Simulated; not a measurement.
Computed results, one entry a study. Some values are withheld and marked by numbers in brackets.

### The (110) face of bcc Ta (7-atom slab): surface electronic structure

The cell holds 7 atoms: 7 Ta. Its edges and angles: a = 3.303 Å, b = 2.860 Å, c = 28.013 Å, α = 90.0°, β = 90.0°, γ = 54.7°. It derives from Ta. How the cell was made: stoichiometric; both faces alike; layers: 7.; then relaxed. Regions: L1, 1 atom (1 Ta); L2, 1 atom (1 Ta); L3, 1 atom (1 Ta); mid, 1 atom (1 Ta); rest, 3 atoms (3 Ta). Vacuum lies along c.

```yaml
method: DFT, PBEsol, plane-wave PAW, scalar-relativistic; PAW set soft_1
program: unnamed code
settings_of_one_run: cutoff 420 eV, 16×16×1 k-mesh, Fermi-Dirac occupations, smearing width 0.05 eV, photon energies (21.2, 40.8, 400, 1486.7, 5950) eV, gaussian fwhm 0.35 eV, lorentzian fwhm at zero 0.1 eV, lorentzian slope 0.05 eV per eV, sample temperature 77 K, light unpolarised, analyser angle 60 deg from the beam (unpolarised) or the polarisation (linear), emission gaussian fwhm 0.8 eV, emission angle 75 deg from the normal, DOS method Gaussian, spectral half width 0.15 eV, supercell matrix ([1, 0, 0], [0, 1, 0], [0, 0, 1]), primitive lattice ([3.303, 0.0, 0.0], [1.6515, 2.335574, 0.0], [0.0, 0.0, 28.013442]) Å, paw, PAW set soft 1
cost: 2 runs, 2.2 min in all on 4 threads of Intel Xeon at 2.50GHz (Skylake/Cascade Lake), shared host (the runs of this entry)
notes: The program’s warnings: xc potential rough in thin density. Spin–orbit coupling is left out, which matters for the heavy atoms here.
work_function: [1]
ta_5d_centre_of_the_filled_part_above_minus_10_ev_from_the_plotted_curve_layer_1: -1.63 eV
ta_5d_centre_of_the_filled_part_above_minus_10_ev_from_the_plotted_curve_layer_3: -1.80 eV
ta_5d_centre_of_the_filled_part_above_minus_10_ev_from_the_plotted_curve_middle: -1.76 eV
```

**Bands by layer and vacuum level of the (110) face of zinc-blende AlP (30-atom slab)**

The cell holds 30 atoms: 15 P and 15 Al. Its edges and angles: a = 3.863 Å, b = 5.463 Å, c = 41.340 Å, α = 90.0°, β = 90.0°, γ = 90.0°. It derives from AlP. How the cell was made: stoichiometric; both faces alike; atomic planes: 15.; then relaxed. Regions: L1, 2 atoms (1 Al and 1 P); L2, 2 atoms (1 Al and 1 P); L3, 2 atoms (1 Al and 1 P); mid, 2 atoms (1 Al and 1 P); rest, 22 atoms (11 Al and 11 P). Vacuum lies along c.

```yaml
method: DFT, PBEsol, plane-wave PAW, scalar-relativistic; PAW set soft_1
program: unnamed code
settings_of_one_run: cutoff 420 eV, 8×6×1 k-mesh, Fermi-Dirac occupations, smearing width 0.02 eV, photon energies (21.2, 40.8, 1486.7, 8047.8, 9251.7) eV, gaussian fwhm 0.6 eV, lorentzian fwhm at zero 0.2 eV, lorentzian slope 0.08 eV per eV, sample temperature 20 K, light unpolarised, analyser angle 45 deg from the beam (unpolarised) or the polarisation (linear), emission gaussian fwhm 0.8 eV, emission angle 45 deg from the normal, DOS method Gaussian, spectral half width 0.2 eV, supercell matrix ([1, 0, 0], [0, 1, 0], [0, 0, 1]), primitive lattice ([3.862924, 0.0, 0.0], [0.0, 5.463, 0.0], [0.0, 0.0, 41.34047]) Å, paw, PAW set soft 1
cost: 2 runs, 8.2 min in all on 4 threads of Intel Xeon at 2.50GHz (Skylake/Cascade Lake), shared host (the runs of this entry)
notes: The program’s warnings: xc potential rough in thin density. The affinity uses the Kohn–Sham gap, which is too small, so the true affinity is lower and the true ionisation potential usually higher.
ionisation_potential: [3]
electron_affinity_kohn_sham: [2]
```

Q: Give the missing entries.

[1] work function (Ta): 4.83 eV. The Fermi level of the (110) face of bcc Ta (7-atom slab) lies 4.83 eV below the vacuum.
[2] electron affinity (Kohn–Sham) (AlP): 4.63 eV. The valence top of the (110) face of zinc-blende AlP (30-atom slab) lies 5.71 eV below the vacuum and the lowest empty level 4.63 eV.
[3] ionisation potential (AlP): 5.71 eV. The valence top of the (110) face of zinc-blende AlP (30-atom slab) lies 5.71 eV below the vacuum and the lowest empty level 4.63 eV.

[Logs are printed without paths, hosts, clocks, repeated set-up lines and the standing remarks that a program may print on its own settings, such as how far it seeks lower states.]

[Hosts, paths, dates, database ids (printed as entryN), source tags and the programs' standing remarks are cut or masked in the printed files.]

[Maps of the electrostatic potential energy from the program leave out the sawtooth potential of an applied field or a dipole correction, so their vacuum need not be flat; work functions include it.]
